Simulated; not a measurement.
## SbP (model cell, started as rocksalt type), mode at Γ of 171.9i cm⁻¹, pattern of space group no. 107: energy from the parent against largest atomic shift, fitted and tested on a withheld row

System: SbP (model cell, started as rocksalt type), mode at Γ of 171.9i cm⁻¹, pattern of space group no. 107, 1 Sb and 1 P in the cell. Cell as run: a = 3.929, b = 3.929, c = 3.929 Å, angles 60.0, 60.0, 60.0°, 2 atoms. From the study “SbP (model cell, started as rocksalt type): following an unstable mode”.

Method: DFT PBEsol, scalar-relativistic, plane waves, norm-conserving pseudopotentials. Settings shared by all rows: cutoff 1088.46 eV, Methfessel-Paxton occupations, smearing width 0.15 eV. Each path keeps the symmetry of its pattern, so a lower phase may lie along a pattern not tried. Spin-orbit coupling is left out, which can matter for the heavy elements here. A phonon run warned that its eigensolver left some bands unconverged in a pass. The starting cell was built on a prototype and not taken from a measurement, so the phase need not exist.

Results; the value marked ? is withheld:

```csv
largest atomic shift (Å),energy from the parent (meV/atom)
0,0.00
0.04,-1.68
0.08,-5.95
0.14,?
0.22,-4.96
0.32,57.12
```

**Question.** Fit the rows given and predict the energy from the parent at largest atomic shift = 0.14 Å.

**Law.** Measured from the parent, where it is zero, the energy is expanded in even powers of the amplitude, as for a mode whose two signs are alike. In symbols, E = c2 u² + c4 u⁴ + c6 u⁶, with energy from the parent in meV/atom.

**Fit.** Least squares on 4 rows gives c2 = -1080.52, c4 = 23979.3 and c6 = -77929.1.

```csv
largest atomic shift (Å),computed,fit,computed − fit
0.04,-1.68,-1.668,-0.012
0.08,-5.95,-5.954,0.004
0.22,-4.96,-4.960,0.000
0.32,57.12,57.120,0.000
```

The quadratic term is negative, so the parent is unstable along this mode; the fit's minimum lies at u = 0.161 Å, 13.3 meV/atom down.

**Prediction.** At largest atomic shift = 0.14 Å the law predicts -12.553 meV/atom. The computed value is -11.94 meV/atom, 0.613 above the prediction (4.9 % of it). The row lies between fitted rows, so this is an interpolation.

Measured cost of this study's runs, whether or not they are used above (PBEsol, SbP, 2 atoms, cutoff 1088.5 eV), all on 4 threads of Arm Neoverse V2, shared host:

| run | k-mesh | q-mesh | runs | wall time |
| --- | --- | --- | --- | --- |
| SCF | 6×6×6 | – | 1 | 0.97 s |
| cell relaxation | 12×12×12 | – | 2 | 8 to 13 s each |
| DFPT phonons | 12×12×12 | – | 1 | 20 s |
| DFPT phonons | 12×12×12 | 4×4×4 | 1 | 16 min |
| SCF | 12×12×12 | – | 6 | 1.7 to 5.9 s each |

[Logs are printed without paths, hosts, clocks, repeated set-up lines and the standing remarks that a program may print on its own settings, such as how far it seeks lower states.]

[Hosts, paths, dates, database ids (printed as entryN), source tags and the programs' standing remarks are cut or masked in the printed files.]
